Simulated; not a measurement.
# Phonon-limited resistivity of TiInPt in the AlB2 type, part 2 of 3

Question: is the lattice of TiInPt in the AlB2 type stable, and if so, what are its coupling constant and resistivity?

DFT PBE, scalar-relativistic, plane waves, PAW; PAW set soft_1.

So far. Step 3 (Relaxation): The largest force is now zero by symmetry and the largest stress component 0.0055 GPa. Step 4 (Tight relaxation): The largest force is now zero by symmetry and the largest stress component 0.0039 GPa, small enough for phonons. The relaxed cell has a = 4.617, c = 2.876 Å (conventional setting).

The structure was built from a prototype and need not be the compound's stable phase.

### Step 5. Lattice stability: q 2×2×2, k 4×4×6

Before any scattering is computed, the phonons show whether the structure is a minimum.

The input, input.yaml:

```yaml
crystal:
  lattice:
    - [4.6172870642, 0.0, 0.0]
    - [-2.3086435321, 3.9986878942, 0.0]
    - [0.0, 0.0, 2.8760738669]
  atoms:
    - { symbol: Ti, position: [0.0, 0.0, 0.0] }
    - { symbol: In, position: [0.3333333333, 0.6666666667, 0.5] }
    - { symbol: Pt, position: [0.6666666667, 0.3333333333, 0.5] }
kpoints:
  mp_grid: { grid: [4, 4, 6] }
hamiltonian:
  xc: pbe
  pseudopotentials: { kind: paw, paw: { folder: soft_1 } }
scf:
  occupations: { method: methfessel_paxton, width: 0.2 }
output:
  eigenvalues: true
phonons:
  method: dfpt
  qmesh: [2, 2, 2]
  temperatures: { t_max: 1000, t_step: 50 }
  qpath:
    path:
      - [[0.0, 0.0, 0.0], [0.5, 0.0, 0.0], [0.33333333, 0.33333333, 0.0], [0.0, 0.0, 0.0], [0.0, 0.0, 0.5], [0.5, 0.0, 0.5], [0.33333333, 0.33333333, 0.5], [0.0, 0.0, 0.5]]
      - [[0.5, 0.0, 0.5], [0.5, 0.0, 0.0]]
      - [[0.33333333, 0.33333333, 0.5], [0.33333333, 0.33333333, 0.0]]
    npoints: 10
```

On the command line:

```sh
dft run input.yaml --threads 4 --pin off --max-ram 12288MiB --backend cpu --events-out ev --progress --plain --runs-dir out
```

Numbers of over 12 decimals in the logs are rounded to 6 here.

Log:

```text
[...]
Crystal: 3 atoms, lattice volume = 53.101 Å³
Basis set: ecut = 420 eV, 1023 PW (Γ), exchange–correlation on 64×64×40 points (8 copies of the dense FFT grid, shifted against one another)
Bands: 26, of which v1, the nominal top of the filled ones, is band 22 counted from 1 (21 counted from 0)
Symmetry: 12 space group operations
k-points: 16 of 96 (time reversal used)
[...]
SCF iter   1: F=—  HF=-20633.331931 eV  |F-HF|=—  |Δ(HF+E_count)|=         —  Δρ=3.81e-1  dr2=1.72e2  ethr=3.10e-3  ⟨swp⟩=4.1  Hψ=1439  notcnv=0
[...]
SCF iter  13: F=-20623.621573 eV  HF=-20623.621573 eV  |F-HF|=3.64e-12  |Δ(HF+E_count)|=  3.64e-11  S|Δr|=    0.00e0  Δρ=8.92e-8  dr2=3.49e-12  ethr=1.00e-12  ⟨swp⟩=5.4  Hψ=1768  notcnv=0
SCF 1 converged in 13 iterations: F = -20623.621573 eV  dr2 = 3.49e-12
[...]
phonons: the bands overlap, so this run is a metal and interpolates without the dipole-dipole term. If the crystal is really an insulator or semiconductor, its LO-TO splitting is missing
NSCF: frozen V_eff on 16 k-points
[...]
DFPT response loops at q = (0, 0, 0) (fractional): preconditioner auto → Kerker (q_TF=auto, 2.634 Å⁻¹) (partly filled bands, converged f_vac=0.000); β = 1.00, the filter's whole step (`scf.mixing.beta` (0.50) is not read by the response loops under this deck's `scf.mixing.preconditioner`; to damp them name `kerker` or `kerker_dos`, under which they read `scf.mixing.beta`, and type it under 1.00, their step now; both keys bind the ground state too); Broyden in place of MSR1
[...]
SCF converged after 13 iterations
Stability not checked: this state was not tested for a lower state beside it, because cold or Methfessel-Paxton smearing, or corrected tetrahedra, fill the levels in a way that the test cannot read (fill_not_monotonic; see scf.lower_state_search)
Free energy (F): -20623.621573 eV
[...]
Internal energy: -20623.618831 eV  (E = F + TS)
E sigma→0 (E₀):  -20623.620888 eV
Entropy (-TS):   -0.002743 eV (-0.914 meV/atom)
Fermi energy:    16.406202 eV
[...]
--- Band table (eV; the first three rows and the last of 16) ---
  k-point 0: bands = [... 18 lower, 14.3568, 15.1603, 15.1603, 15.4460, 18.3625, 18.3625, 18.3966, 20.5592]
  k-point 1: bands = [... 18 lower, 13.4781, 15.9668, 15.9668, 16.0132, 17.8314, 17.8314, 18.5967, 21.3849]
  k-point 2: bands = [... 18 lower, 13.1955, 16.6774, 16.8773, 16.8773, 17.3492, 17.3492, 19.1050, 19.9681]
  k-point 15: bands = [... 18 lower, 14.0621, 14.9080, 15.8758, 16.0742, 16.8254, 17.6810, 18.8525, 19.6274]
--- Phonons (Γ-DFPT): 6 representative perturbations + reference (Σ response iterations 18) ---
  ASR residual: 6.664e-5 → 0.000e0 eV/Å²; symmetrization residual: 1.019e-5 eV/Å²
  ASR residual per site (eV/Å²): 2.20e-5 6.66e-5 2.25e-5
  Γ frequencies (cm⁻¹): 0.00 0.00 0.00 44.24 143.34 164.99 164.99 211.94 211.94
--- Phonons (arbitrary-q DFPT): 4 irreducible q on the 2×2×2 mesh ---
  q = [0.0000, 0.0000, 0.0000] (star 1, of the zone-centre solve; hermiticity 1.68e-6, symmetrization 1.21e-12): -0.00 -0.00 0.00 44.24 143.34 164.99 164.99 211.94 211.94
  q = [0.0000, 0.0000, -0.5000] (star 1, 6 solved perturbations in 132 linear systems a pass and spin channel, the states on 28 of 96 k-point pairs; hermiticity 1.63e-6, symmetrization 1.15e-7): 44.76 44.76 113.08 152.72 152.72 183.19 187.35 187.35 234.02
  q = [0.0000, -0.5000, 0.0000] (star 3, 9 solved perturbations on 28 of 96 k-point pairs; hermiticity 1.12e-4, symmetrization 8.06e-5): 24.73 41.94 59.93 90.87 128.61 145.18 149.88 195.38 223.31
[...]
sum rule: each row above includes the acoustic sum rule's correction from the zone centre's row sums; it moved no ω² by more than (0.40 cm⁻¹)²
  mesh force constants: q→R imaginary residual 1.54e-17; ASR residual 6.664e-5 → 0.000e0 eV/Å²; symmetrization residual 7.994e-15 eV/Å²
  interpolated dispersion: 93 rows × 9 modes
  density of states and harmonic sums: on the 16×16×22 q-mesh, interpolated from the force constants of a 2×2×2 supercell (no non-analytic term)
  largest difference from the sums on the solved wave vectors: F 6.27e-2 eV, S 9.50e-5 and C_V 3.23e-5 eV/K
  zero-point energy: 0.074970 eV/cell   skipped modes (ω ≤ 0): 3   left out of the sums: 5.92e-5 of the cell's modes: C_V's classical limit lies that fraction below 3 k_B per atom; for a crystal, a wire or a layer, F and S can be off by more, and a phonons.interpolated_qmesh denser along its periods is the remedy for the sampling
```

The job ended after 29 s (4 threads of Arm Neoverse V2, shared host; peak memory 0.52 GiB).

This step gave:

```yaml
zero_point_energy: 0.07497 eV/cell
share_of_imaginary_modes_in_the_plain_interpolation_between_solved_wavevectors: 0
highest_frequency_solved_or_plainly_interpolated: 234.0 cm⁻¹
debye_temperature_second_moment: 271 K
```

Solved on the 2×2×2 mesh alone; all other wavevectors are interpolated. Phonon branches along the path, in cm⁻¹:

```csv
point,branch 1,branch 2,branch 3,branch 4,branch 5,branch 6,branch 7,branch 8,branch 9
Γ,0,0,0,44,143,165,165,212,212
halfway,26,34,48,80,137,145,152,208,219
M,25,42,60,91,129,145,150,195,223
halfway,24,43,62,96,126,128,162,200,220
K,23,44,64,107,107,126,169,204,215
halfway,27,37,50,88,135,142,149,208,218
Γ,0,0,0,44,143,165,165,212,212
halfway,26,26,84,132,160,160,194,200,200
A,45,45,113,153,153,183,187,187,234
halfway,51,80,117,154,154,173,184,190,225
L,56,104,120,156,156,160,185,192,214
halfway,43,114,120,152,160,161,184,187,215
H,32,120,122,152,162,162,182,184,215
halfway,48,90,118,153,156,170,184,190,222
A,45,45,113,153,153,183,187,187,234
jump to L,56,104,120,156,156,160,185,192,214
halfway,49,86,96,130,148,154,164,195,210
M,25,42,60,91,129,145,150,195,223
jump to H,32,120,122,152,162,162,182,184,215
halfway,33,86,114,125,131,165,166,199,204
K,23,44,64,107,107,126,169,204,215
```

The phonon branches as a text plot (rows in cm⁻¹):

```
    229 |                      *****          ***
    219 | *************       *     **  ******        ***
    210 |****       ******** *        **         ** **   **** ***
    200 |    *******        **                    ***   *    ****
    190 |                     ***********  *******   ***   **
    180 |                   *   *******************      ***
    171 |        **            *    *        *     *     * ******
    161 |**     *  **  ********      *********   *****
    151 | *** **     **   *  * ***************************** *
    141 |*******     *****                            ***  ** *
    132 |   *****  ***                              *   *   *  **
    122 |       *****               **********   *       *** *
    112 |        *          *  *****    *  *  *** ** *    * *****
    102 |        ****         *      ***    *    ***  *    **
     93 |   *****    *       *      *        *      ** **     *
     83 |                  *                        * *        *
     73 |             *     *      *                 * *     *  *
     63 |  *  ******      **      *           *       * *     *
     54 | * **      **   *         *****       * ****
     44 |*** ******** *** *    ****     *   *****    ****      **
     34 |  **        **      **          ***            ******* *
     24 | ************* **  *
     15 |*             *  **
      5 |*              **
         Γ    M   K     Γ       A     L   H    A|L     M|H      K
```

Lowest modes at the softest wavevector of the mesh. The modes at q = (0.500, 0.000, 0.000) (shares of kinetic energy by element, %):

```csv
mode,frequency (cm⁻¹),Ti %,In %,Pt %
1,24.7,0,0,100
2,41.9,4,34,62
3,59.9,4,96,0
4,90.9,14,15,71
5,128.6,96,4,0
6,145.2,64,14,22
```

Displacements in mode 1 (24.7 cm⁻¹), the largest set to 1, in the home cell:
```
Ti1  0.00  0.00 -0.01
In2  0.00  0.00  0.08
Pt3  0.00  0.00 -1.00
```

Displacements in mode 5 (128.6 cm⁻¹), the largest set to 1, in the home cell:
```
Ti1  0.00  0.00  1.00
In2  0.00  0.00 -0.13
Pt3  0.00  0.00 -0.01
```

Among the solved wavevectors the lowest mode, translations apart, is 24.7 cm⁻¹, so these are real on this k mesh.

### Step 6. Resistivity: q 2×2×2, k 4×4×6, scattering 8×8×8

A first run on coarse meshes.

Edit input.yaml of step 5 so:

```diff
@@ -28 +28,6 @@
     npoints: 10
+  electrical_resistivity:
+    mesh: [8, 8, 8]
+    temperatures: [20.0, 50.0, 77.0, 100.0, 150.0, 200.0, 300.0, 400.0, 600.0, 800.0]
+  superconductivity: { mesh: [8, 8, 8], eliashberg_equations: false }
+  electron_occupations: "off"
```

Log:

```text
[...]
Crystal: 3 atoms, lattice volume = 53.101 Å³
Basis set: ecut = 420 eV, 1023 PW (Γ), exchange–correlation on 64×64×40 points (8 copies of the dense FFT grid, shifted against one another)
Bands: 26, of which v1, the nominal top of the filled ones, is band 22 counted from 1 (21 counted from 0)
Symmetry: 12 space group operations
k-points: 16 of 96 (time reversal used)
[...]
SCF iter   1: F=—  HF=-20633.331931 eV  |F-HF|=—  |Δ(HF+E_count)|=         —  Δρ=3.81e-1  dr2=1.72e2  ethr=3.10e-3  ⟨swp⟩=4.1  Hψ=1439  notcnv=0
[...]
SCF iter  13: F=-20623.621573 eV  HF=-20623.621573 eV  |F-HF|=3.64e-12  |Δ(HF+E_count)|=  3.64e-11  S|Δr|=    0.00e0  Δρ=8.92e-8  dr2=3.49e-12  ethr=1.00e-12  ⟨swp⟩=5.4  Hψ=1768  notcnv=0
SCF 1 converged in 13 iterations: F = -20623.621573 eV  dr2 = 3.49e-12
[...]
SCF iter   1: F=—  HF=-20633.331931 eV  |F-HF|=—  |Δ(HF+E_count)|=         —  Δρ=3.81e-1  dr2=1.72e2  ethr=3.10e-3  ⟨swp⟩=4.1  Hψ=1439  notcnv=0
[...]
SCF iter  13: F=-20623.621573 eV  HF=-20623.621573 eV  |F-HF|=7.28e-12  |Δ(HF+E_count)|=  3.64e-11  S|Δr|=    0.00e0  Δρ=9.00e-8  dr2=3.55e-12  ethr=1.00e-12  ⟨swp⟩=3.0  Hψ=915  notcnv=0
SCF 2 converged in 13 iterations: F = -20623.621573 eV  dr2 = 3.55e-12
[...]
SCF converged after 13 iterations
[...]
Free energy (F): -20623.621573 eV
[...]
Internal energy: -20623.618831 eV  (E = F + TS)
E sigma→0 (E₀):  -20623.620888 eV
Entropy (-TS):   -0.002743 eV (-0.914 meV/atom)
Fermi energy:    16.406202 eV
[...]
--- Band table (eV; the first three rows and the last of 16) ---
  k-point 0: bands = [... 18 lower, 14.3568, 15.1603, 15.1603, 15.4460, 18.3625, 18.3625, 18.3966, 20.5592]
  k-point 1: bands = [... 18 lower, 13.4781, 15.9668, 15.9668, 16.0132, 17.8314, 17.8314, 18.5967, 21.3849]
  k-point 2: bands = [... 18 lower, 13.1955, 16.6774, 16.8773, 16.8773, 17.3492, 17.3492, 19.1050, 19.9681]
  k-point 15: bands = [... 18 lower, 14.0621, 14.9080, 15.8758, 16.0742, 16.8254, 17.6810, 18.8525, 19.6274]
[...]
ASR residual: 5.109e-5 → 0.000e0 eV/Å²; symmetrization residual: 7.292e-7 eV/Å²
  ASR residual per site (eV/Å²): 2.84e-5 1.69e-5 5.11e-5
  Γ frequencies (cm⁻¹): 0.00 0.00 0.00 44.24 143.34 164.99 164.99 211.94 211.94
--- Phonons (arbitrary-q DFPT): 4 irreducible q on the 2×2×2 mesh ---
[...]
interpolated dispersion: 93 rows × 9 modes
[...]
--- Electrical resistivity: potentials and phonons of a 2×2×2 supercell ---
  scattering by harmonic phonons alone, with no dipole-dipole term; scattering by other electrons, impurities, surfaces and spin disorder is left out, and so is spin–orbit coupling
  the resistivity is that of a variational response, whose dependence on the energy is improved iteratively
  at the Fermi level of each mesh (of a tensor a third of its trace):
           mesh   spin    states/(eV spin)  plasma energy (eV)         λ      λ_tr    ħω_log (meV)
          8×8×8                     0.9196              4.1265    0.5296    0.6199          10.430
          4×4×4                     0.7722              2.8816    0.3240    0.3769          11.310
  resistivity on the deck's mesh, µΩ·cm:
     T (K)       trace/3  mesh converged            xx            yy            zz    lowest order   relaxation time
     20.00     7.0577e-1              no     9.4077e-1     9.4077e-1     2.3575e-1       9.2457e-1         7.2198e-1
     50.00      4.5057e0              no      5.8382e0      5.8382e0      1.8407e0        5.0939e0          4.4305e0
     77.00      9.4261e0              no      1.1988e1      1.1988e1      4.3016e0        1.0118e1          9.1156e0
    100.00      1.3935e1              no      1.7551e1      1.7551e1      6.7030e0        1.4593e1          1.3383e1
    150.00      2.3566e1              no      2.9419e1      2.9419e1      1.1859e1        2.4197e1          2.2515e1
    200.00      3.2835e1              no      4.0865e1      4.0865e1      1.6777e1        3.3547e1          3.1330e1
    300.00      5.0814e1              no      6.3063e1      6.3063e1      2.6314e1        5.1819e1          4.8447e1
    400.00      6.8504e1              no      8.4860e1      8.4860e1      3.5792e1        6.9885e1          6.5303e1
    600.00      1.0395e2              no      1.2835e2      1.2835e2      5.5165e1        1.0633e2          9.9112e1
    800.00      1.4001e2              no      1.7227e2      1.7227e2      7.5484e1        1.4382e2          1.3355e2
  mean free path at 20 K (of a tensor a third of its trace): 318 nm by what each carries, 256 by the Fermi surface alone
  Hall coefficient in a weak field at 20 K (a third of the trace): 2.414e-10 m³/C (how far it moves between the two finest meshes is not known); by each state's relaxation time: 2.504e-10 m³/C; by a constant relaxation time: 3.351e-10 m³/C
[...]
the resistivity times a path that all electrons share, by the Fermi surface of the deck's mesh alone (a third of the trace): 1.677e-15 Ω·m²
  not converged in the mesh (λ; λ_tr; the resistivity at 20 K by 24.38 %; the resistivity at 50 K by 24.23 %; the resistivity at 77 K by 44.64 %; the resistivity at 100 K by 55.14 %; the resistivity at 150 K by 66.20 %; the resistivity at 200 K by 70.77 %; the resistivity at 300 K by 74.92 %; the resistivity at 400 K by 77.61 %; the resistivity at 600 K by 82.24 %; the resistivity at 800 K by 85.79 %): between neighb [...]
  vibrations of 8 cells: unjudged by the run; compare a larger repeat
  the changes of the potential over all sites missed a rigid shift's by 0.00 % (the site terms' by 0.04 %)
  between the force constants' wavevectors the phonons are obtained by Fourier interpolation alone: phonons.electron_occupations is off
--- Superconductivity: potentials and phonons of a 2×2×2 supercell ---
  pairing by harmonic phonons, in the closed forms alone; spin fluctuations are left out, and so is spin–orbit coupling
           mesh         λ    ħω_log (meV)  μ* declared at (meV)
          8×8×8    0.5296          10.430               15.083
          4×4×4    0.3240          11.310               16.094
  λ by the species' shares of the modes' patterns: Ti 0.1692, In 0.1283, Pt 0.2320
  transition temperature on the deck's mesh (K), isotropic and anisotropic, restricted to the Fermi surface (FSR) and over the full bandwidth (FBW), and the last with the density of states resolved in a narrower window:
        μ*   McMillan   Allen–Dynes      iso. FSR      iso. FBW    aniso. FSR    aniso. FBW  narrow window
      0.08      2.353         2.424             -             -             -             -              -
      0.10      1.830         1.879             -             -             -             -              -
      0.12      1.372         1.406             -             -             -             -              -
      0.13      1.169         1.197             -             -             -             -              -
      0.14      0.984         1.006             -             -             -             -              -
      0.16      0.668         0.681             -             -             -             -              -
      0.20      0.243         0.247             -             -             -             -              -
  not judged without the Eliashberg equations: between neighbouring meshes, the two finest first, λ moves by 38.82 %
  vibrations of 8 cells: unjudged by the run; compare a larger repeat
[...]
```

It took 57 s on 4 threads; peak memory 0.68 GiB.

Numbers from this step:

```yaml
resistivity_at_300_k: 50.81 μΩ cm, mean of the axes
coupling_constant_lambda: 0.5296
density_of_states_at_the_fermi_level: 0.9196 states/eV a spin and cell
log_mean_phonon_energy_omega_log: 10.43 meV
transport_coupling_constant_lambda_tr: 0.5934, 0.5934, 0.6728 (xx, yy, zz)
drude_plasma_energy: 3.304, 3.304, 5.409 eV (xx, yy, zz)
resistivity_times_mean_free_path: 21.47, 21.47, 7.375 × 10⁻¹⁶ Ω m² (xx, yy, zz)
second_moment_phonon_energy_omega: 15.08 meV
```

The Eliashberg function α²F has structure finer than the step of the table below, so its rows give means over 1 meV, whole bins alone (the curve runs from 0.113 to 28.9 meV). Peaks (meV: height): α²F 4.9: 0.205, 18.9: 0.858, 26.0: 0.278; α²F tr 4.9: 0.263, 11.7: 0.167, 18.9: 0.938, 26.0: 0.234.

Eliashberg function α²F against phonon energy; means over each step:

```csv
phonon energy (meV),α²F,α²F tr
1,1.4e-4,5.3e-5
2,0.00206,9.8e-4
3,0.0354,0.0517
4,0.0917,0.129
5,0.187,0.229
6,0.134,0.149
7,0.0405,0.0479
8,0.0358,0.0449
9,0.0373,0.0478
10,0.0484,0.0633
11,0.0751,0.100
12,0.109,0.139
13,0.0743,0.0858
14,0.0864,0.0738
15,0.0523,0.0608
16,0.0769,0.127
17,0.136,0.195
18,0.226,0.273
19,0.595,0.659
20,0.267,0.300
21,0.292,0.280
22,0.215,0.172
23,0.112,0.0838
24,0.0870,0.0867
25,0.123,0.153
26,0.188,0.165
27,0.0996,0.0888
28,0.0294,0.0231
```

Resistivity, by row:

```csv
T (K),ρ_xx (μΩ cm),ρ_yy,ρ_zz,"ρ by Ziman's lowest order, mean","ρ by relaxation times, mean",within 2 % of the coarser mesh
20,0.9408,0.9408,0.2358,0.9246,0.722,no
50,5.838,5.838,1.841,5.094,4.43,no
77,11.99,11.99,4.302,10.12,9.116,no
100,17.55,17.55,6.703,14.59,13.38,no
150,29.42,29.42,11.86,24.2,22.51,no
200,40.86,40.86,16.78,33.55,31.33,no
300,63.06,63.06,26.31,51.82,48.45,no
400,84.86,84.86,35.79,69.88,65.3,no
600,128.3,128.3,55.17,106.3,99.11,no
800,172.3,172.3,75.48,143.8,133.6,no
```

By its own test the run is not converged in the mesh. λ = 0.530 and 50.8 μΩ cm at 300 K. The run's own test puts 75 % between its two finest meshes on the component of the resistivity at 300 K that moves most, so it is not converged. By the run's own test λ moves by 39 % between its two finest scattering meshes.

(Part 2 of 3 ends here.)

[Logs are printed without paths, hosts, clocks, repeated set-up lines and the standing remarks that a program may print on its own settings, such as how far it seeks lower states.]

[Hosts, paths, dates, database ids (printed as entryN), source tags and the programs' standing remarks are cut or masked in the printed files.]
